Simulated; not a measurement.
# Simulated STM of Au(110)-(1x2)-Sn, hollow site, part 2 of 2

What would an STM show on Au(110)-(1x2)-Sn, hollow site at several biases?

Plane-wave DFT, PBE, built-in PAW (the session's first sound run).

So far, work function, upper face (eV): step 2 (relaxing the slab) 4.30.

## (3) Band densities for the images (continued)

Band density in the ca plane at fractional y = 0.500, with atoms of Au and Sn within 0.2 Å of it.

Ten steps, logarithmic in the rise over the least value, from '0' (0.00 Å⁻³) to '9' (0.58 Å⁻³), each cell a mean:
```
23333221122222222223333221100000000000000000
22333222222222222333332211000000000000000000
12222355543222344543322110000000000000000000
11223588874222577764321100000000000000000000
11123589985223578874321100000000000000000000
01122589974222579864321100000000000000000000
11223589985223588874321100000000000000000000
12223466664222456653322110000000000000000000
22333233332222233333322211000000000000000000
23333222222222222223333221000000000000000000
23333221122222221223333221110000000000000000
23333221122222221223333332211000000000000000
22333222322222222222333344332100000000000000
12222345543223445432334445543210000000000000
11223578874234777742333344554210000000000000
11123589985235888742333333554310000000000000
01123589974235798742333332554310000000000000
11223589985235888742333334554310000000000000
12222466664224566532334445543210000000000000
22333233432222333322333444432100000000000000
23333222222222222222333333321100000000000000
23333221122222221223333322110000000000000000
```
Columns run along c (16.0 Å, from fractional 0.30 to 0.97 of the cell), rows up along a (8.2 Å). Atoms in or near the plane, at fractional coordinates: Au at (0.41, 0.25), Au at (0.41, 0.75), Au at (0.54, 0.25), Au at (0.55, 0.75), Sn at (0.67, 0.25).

By hand: a state at energy E under a flat barrier decays with κ = 0.512 √(barrier in eV) Å⁻¹. For the window at +0.3 V the mean barrier is 4.30 − (+0.15) = 4.15 eV, so κ = 1.04 Å⁻¹ for states at the zone centre; the fit gives 1.11 Å⁻¹. It is larger, as for states with momentum along the surface, which decay faster.

Over the biases and setpoints the corrugation runs from 1.3 to 1.7 Å.

## (4) Another functional: hamiltonian.xc = "lda"

This step: plane-wave DFT, LDA, built-in PAW; Tersoff-Hamann images, but for the change named below.

The geometry is kept and the functional is LDA; other changes against the main runs: but for the change named below files.

input.yaml reads:

```yaml
crystal:
  lattice:
    - [8.16, 0.0, 0.0]
    - [0.0, 2.8849956672, 0.0]
    - [0.0, 0.0, 24.0438045076]
  atoms:
    - { symbol: Au, position: [0.0, 0.0, 0.3535214237] }
    - { symbol: Au, position: [0.5, 0.0, 0.3535214237] }
    - { symbol: Au, position: [0.25, 0.5, 0.4135159987] }
    - { symbol: Au, position: [0.75, 0.5, 0.4135159987] }
    - { symbol: Au, position: [-0.0083401118, 0.0, 0.4786903307] }
    - { symbol: Au, position: [0.5083401118, 0.0, 0.4786903307] }
    - { symbol: Au, position: [0.25, 0.5, 0.5364227404] }
    - { symbol: Au, position: [0.75, 0.5, 0.5479529614] }
    - { symbol: Au, position: [0.0016682432, 0.0, 0.6060249448] }
    - { symbol: Au, position: [0.4983317568, 0.0, 0.6060249448] }
    - { symbol: Sn, position: [0.25, 0.5, 0.668507775] }
kpoints:
  mp_grid: { grid: [8, 20, 1] }
hamiltonian:
  xc: lda
scf:
  occupations: { method: fermi_dirac, width: 0.05 }
  convergence: { dr2_threshold: 1.0e-09 }
  n_extra_bands: 23
efield:
  axis: 3
  dipole_correction: true
  ramp_position: 0.97
  ramp_width: 0.06
output:
  band_densities: [{ e_range: [-1.0, 0] }, { e_range: [0, 1.0] }]
  write_potential: true
  write_density: true
  volumetric_format: npy
```

Command:

```bash
$ dft run input.yaml --threads 4 --pin off --max-ram 12288MiB --backend cpu --events-out ev --progress --plain --runs-dir out
```

It took 2.9 min on 4 threads of Arm Neoverse V1, shared host; peak memory 4.2 GiB; 11 min of CPU time.

Numbers from this step:

- energy at zero smearing: -134525.3568 eV
- work function, upper face: 4.602 eV
- work function, lower face: 5.384 eV
- dipole along the normal: 0.1017 e·Å
- decay constant at -1 V: 1.249 Å⁻¹
- decay constant at +1 V: 1.106 Å⁻¹
- step between the vacuum levels: -0.7814 eV

The work function comes to 4.60 eV, +0.30 eV from the first level.

## (5) Another functional: hamiltonian.xc = "r2scan"

This step: plane-wave DFT, r2SCAN, built-in PAW; Tersoff-Hamann images, but for the change named below.

The geometry is kept and the functional is r2SCAN; other changes against the main runs: but for the change named below files and cutoff 420 → 500.

Changes to input.yaml since step 4:

```diff
@@ -20,3 +20,3 @@
 hamiltonian:
-  xc: lda
+  xc: r2scan
 scf:
```

Wall time 6.7 min (4 threads); peak memory 6 GiB; 27 min of CPU time.

This step gave:

```
energy at zero smearing        : -137671.1716 eV
work function, upper face      : 4.403 eV
work function, lower face      : 4.981 eV
dipole along the normal        : 0.07516 e·Å
decay constant at -1 V         : 1.254 Å⁻¹
step between the vacuum levels : -0.5777 eV
```

The work function comes to 4.40 eV, +0.10 eV from the first level.

## (6) The same run with other settings

This step: plane-wave DFT, PBE, built-in PAW; Tersoff-Hamann images.

A run with a changed input: it repeats the earlier run that gave the images with kpoints.mp_grid.grid from [8, 20, 1] to [2, 5, 1]; its output block differs too.

Changes to input.yaml since step 5:

```diff
@@ -18,5 +18,5 @@
 kpoints:
-  mp_grid: { grid: [8, 20, 1] }
+  mp_grid: { grid: [2, 5, 1] }
 hamiltonian:
-  xc: r2scan
+  xc: pbe
 scf:
```

Wall time 17 s (4 threads); peak memory 1.7 GiB.

| quantity | this run | earlier run | difference |
| --- | --- | --- | --- |
| work function, upper face (eV) | 4.472 | 4.299 | 0.17 |
| work function, lower face (eV) | 5.064 | 4.971 | 0.092 |
| dipole along the normal (e·Å) | 0.07695 | 0.08750 | -0.011 |
| decay constant at -1 V (Å⁻¹) | 1.205 | 1.205 | -5.1e-4 |
| decay constant at +1 V (Å⁻¹) | 1.066 | 1.056 | 0.0096 |

What moves beyond 0.01 in its unit (for the dipole 0.5 % and 5e-5 e·Å): dipole along the normal (-0.0105 e·Å), work function, upper face (+0.174 eV) and work function, lower face (+0.0925 eV).

The change shows in the results, which are not taken further.

## (7) The same run with other settings

Another changed input: it repeats the earlier run that gave the images with scf.occupations.width from 0.05 removed, scf.occupations.method from fermi_dirac to tetrahedron, total_charge to 1, scf.eigensolver.kind to davidson and basis.precision to f64; its output block differs too.

Changes to input.yaml since step 6:

```diff
@@ -18,3 +18,3 @@
 kpoints:
-  mp_grid: { grid: [2, 5, 1] }
+  mp_grid: { grid: [8, 20, 1] }
 hamiltonian:
@@ -22,5 +22,6 @@
 scf:
-  occupations: { method: fermi_dirac, width: 0.05 }
+  occupations: { method: tetrahedron }
   convergence: { dr2_threshold: 1.0e-09 }
   n_extra_bands: 23
+  eigensolver: { kind: davidson }
 efield:
@@ -35 +36,4 @@
   volumetric_format: npy
+total_charge: 1
+basis:
+  precision: f64
```

It took 0.02 s on 4 threads; peak memory 0.032 GiB.

The input was rejected at the start.

The program's message: “Error: efield: with total_charge ≠ 0 without external_charges — the saw-weighted dipole of a charged cell depends on the ramp position (the isolated-slab reference a dipole correction restores does no …”

## (8) Results

```json
{
 "work function": "4.30 eV",
 "filled states, sample bias -0.3 V, setpoint the mean density at 5 Å": "corrugation 1.3 Å, highest over Sn",
 "filled states, sample bias -1 V, setpoint the mean density at 5 Å": "corrugation 1.4 Å, highest over Sn",
 "filled states, sample bias -2 V, setpoint the mean density at 5 Å": "corrugation 1.4 Å, highest over Sn",
 "empty states, sample bias +0.3 V, setpoint the mean density at 5 Å": "corrugation 1.5 Å, highest over Sn",
 "empty states, sample bias +1 V, setpoint the mean density at 5 Å": "corrugation 1.7 Å, highest over Sn",
 "empty states, sample bias +2 V, setpoint the mean density at 5 Å": "corrugation 1.5 Å, highest over Sn"
}
```

What this shows: The bright spots lie over Sn in the filled states and over Sn in the empty states, with corrugations from 1.3 to 1.7 Å. Between 3 and 5 Å the density falls as exp(−2κz) with κ from 0.99 to 1.23 Å⁻¹, so the current drops by a factor of 7.2 to 12 per ångström. The Tersoff-Hamann model takes an s-wave tip and leaves out forces between tip and sample. The in-plane cell was held at the value typed in, not relaxed. Spin-orbit coupling is left out, which matters for the bands of elements this heavy.

[Logs are printed without paths, hosts, clocks, repeated set-up lines and the standing remarks that a program may print on its own settings, such as how far it seeks lower states.]

[Hosts, paths, dates, database ids (printed as entryN), source tags and the programs' standing remarks are cut or masked in the printed files.]
